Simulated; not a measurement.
**InAs (model cell, started as layered BN type): the cell at rest**

Wanted: the relaxed cell of InAs (model cell, started as layered BN type).

Calculated with an electronic-structure code; DFT r2SCAN, scalar-relativistic, plane waves, PAW; PAW set soft_1.

Most raw output is cut from this account.

The structure was built from a prototype and need not be the compound's stable phase.

### Step 1. Set-up

The structure is hexagonal, space group P6_3/mmc (No. 194). Conventional cell: a = 4.541 Å, b = 4.541 Å, c = 6.555 Å, α = 90.00°, β = 90.00°, γ = 120.00°. In has 3 As at 2.62 Å nearest. Nearest to As lie 3 In at 2.62 Å. Farther neighbours are not listed.

### Step 2. Probe on a coarse mesh

A quick single point on a coarse mesh tells whether the cell has a gap and how far it is from rest, which sets the k mesh and smearing that follow.

input.yaml

```yaml
crystal:
  lattice:
    - [4.54144, 0.0, 0.0]
    - [-2.27072, 3.933, 0.0]
    - [0.0, 0.0, 6.555]
  atoms:
    - { symbol: In, position: [0.333333, 0.666667, 0.25] }
    - { symbol: In, position: [0.666667, 0.333333, 0.75] }
    - { symbol: As, position: [0.666667, 0.333333, 0.25] }
    - { symbol: As, position: [0.333333, 0.666667, 0.75] }
kpoints:
  mp_grid: { grid: [6, 6, 4] }
hamiltonian:
  xc: r2scan
  pseudopotentials: { kind: paw, paw: { folder: soft_1 } }
scf:
  occupations: { method: gaussian, width: 0.1 }
output:
  forces: true
  stress: true
  eigenvalues: true
```

Run with:

```bash
dft run input.yaml --threads 4 --pin off --max-ram 10240MiB --backend cpu --events-out ev --progress --plain --runs-dir out
```

The job ended after 2.5 s (4 threads of Intel Xeon Platinum 8375C at 2.90GHz (Ice Lake), shared host; peak memory 0.95 GiB; 8.9 s of CPU time).

This step gave:

```
pressure          : -1.694 GPa
volume per atom   : 29.27 Å³
gap on the k-mesh : 0 eV
```

The coarse mesh shows no gap and a pressure of -1.7 GPa.

### Step 3. Bringing the structure to rest

The cell and atoms are relaxed, since residual forces and stress would shift the frequencies.

Edit input.yaml of step 2 so:

```diff
@@ -11,3 +11,3 @@
 kpoints:
-  mp_grid: { grid: [6, 6, 4] }
+  mp_grid: { grid: [12, 12, 6] }
 hamiltonian:
@@ -21 +21,6 @@
   eigenvalues: true
+relax:
+  adjacent_minimum: "off"
+  f_tol: 0.005
+  max_steps: 80
+  cell: { stress_tol: 0.05 }
```

Elapsed: 40 s, on 4 threads; peak memory 1.1 GiB; 2.6 min of CPU time.

Relaxation path:

```tsv
step	energy less that of the first step (eV)	largest force component (eV/Å)	pressure (GPa)	volume (Å³)
1	0.0000	0.0000	-1.70	117.08
2	-0.0820	0.0000	0.63	110.23
3	-0.1006	0.0000	0.96	108.93
4	-0.1103	0.0000	-0.25	110.52
5	-0.1119	0.0000	-0.05	110.31
6	-0.1120	0.0000	0.00	110.20
7*	-0.1115	0.0000	0.00	110.20
```

Relaxation steps marked * repeat the geometry before them on a plane-wave basis chosen anew for their cell, so energy and pressure can jump there.

Forces are held to the 24 operations that the run works with; a distortion that breaks them can't arise in this run.

```tsv
conventional cell, symmetrised	before	after	change
a (Å)	4.541	4.600	+1.3 %
b (Å)	4.541	4.600	+1.3 %
c (Å)	6.555	6.015	-8.2 %
volume (Å³/atom)	29.27	27.55	-5.9 %
```

Final coordinates:

```cif
data_structure
_symmetry_space_group_name_H-M 'P 1'
_symmetry_Int_Tables_number 1
_cell_length_a 4.5995
_cell_length_b 4.5995
_cell_length_c 6.0147
_cell_angle_alpha 90.000
_cell_angle_beta 90.000
_cell_angle_gamma 120.000
_cell_volume 110.20
loop_
_atom_site_label
_atom_site_type_symbol
_atom_site_fract_x
_atom_site_fract_y
_atom_site_fract_z
_atom_site_occupancy
In1 In 0.33333 0.66667 0.25000 1
In2 In 0.66667 0.33333 0.75000 1
As3 As 0.66667 0.33333 0.25000 1
As4 As 0.33333 0.66667 0.75000 1
```

This step gave:

| Quantity | Value |
| --- | --- |
| pressure | 6.31e-4 GPa |
| volume per atom | 27.55 Å³ |

In this step the volume went from 29.27 to 27.55 Å³/atom.

### Step 4. Relaxing to small forces for the phonons

Phonons need a cell at rest on their own settings, so the relaxation is repeated with tight tolerances on forces and stress on the k mesh and occupations of the first response run.

input.yaml, the sections that differ from step 3:

```yaml
crystal:
  lattice:
    - [4.5995085922, 0.0, 0.0]
    - [-2.2997542961, 3.9832912857, 0.0]
    - [0.0, 0.0, 6.014721088]
  atoms:
    - { symbol: In, position: [0.3333333333, 0.6666666667, 0.25] }
    - { symbol: In, position: [0.6666666667, 0.3333333333, 0.75] }
    - { symbol: As, position: [0.6666666667, 0.3333333333, 0.25] }
    - { symbol: As, position: [0.3333333333, 0.6666666667, 0.75] }
scf:
  occupations: { method: methfessel_paxton, width: 0.2 }
relax:
  adjacent_minimum: "off"
  f_tol: 0.001
  max_steps: 60
  cell: { stress_tol: 0.01 }
# kpoints, hamiltonian, output: as in step 3
```

It took 17 s on 4 threads; peak memory 1.1 GiB; 65 s of CPU time.

Little changed from the start: no atom moved by 0.005 Å and no cell edge by 0.1 %.

This step gave:

* pressure: -0.002660 GPa

The forces vanish by symmetry and the pressure is -0.003 GPa, within the tolerances set. The cell now holds 27.55 Å³/atom.

### Step 5. Outcome

| Quantity | Value |
| --- | --- |
| space group after relaxation (within 0.01 Å) | P6_3/mmc |
| lattice constant a | 4.599 Å |
| lattice constant b | 4.599 Å |
| lattice constant c | 6.016 Å |
| volume per atom | 27.6 Å³ |

What this shows: The forces vanish by symmetry and the pressure is -0.003 GPa, within the tolerances set. The cell now holds 27.55 Å³/atom. The relaxation keeps the symmetry of its start, so it says nothing on stability against lower symmetry. The starting cell was built on a prototype and not taken from a measurement, so the phase need not exist.

[Logs are printed without paths, hosts, clocks, repeated set-up lines and the standing remarks that a program may print on its own settings, such as how far it seeks lower states.]

[Hosts, paths, dates, database ids (printed as entryN), source tags and the programs' standing remarks are cut or masked in the printed files.]
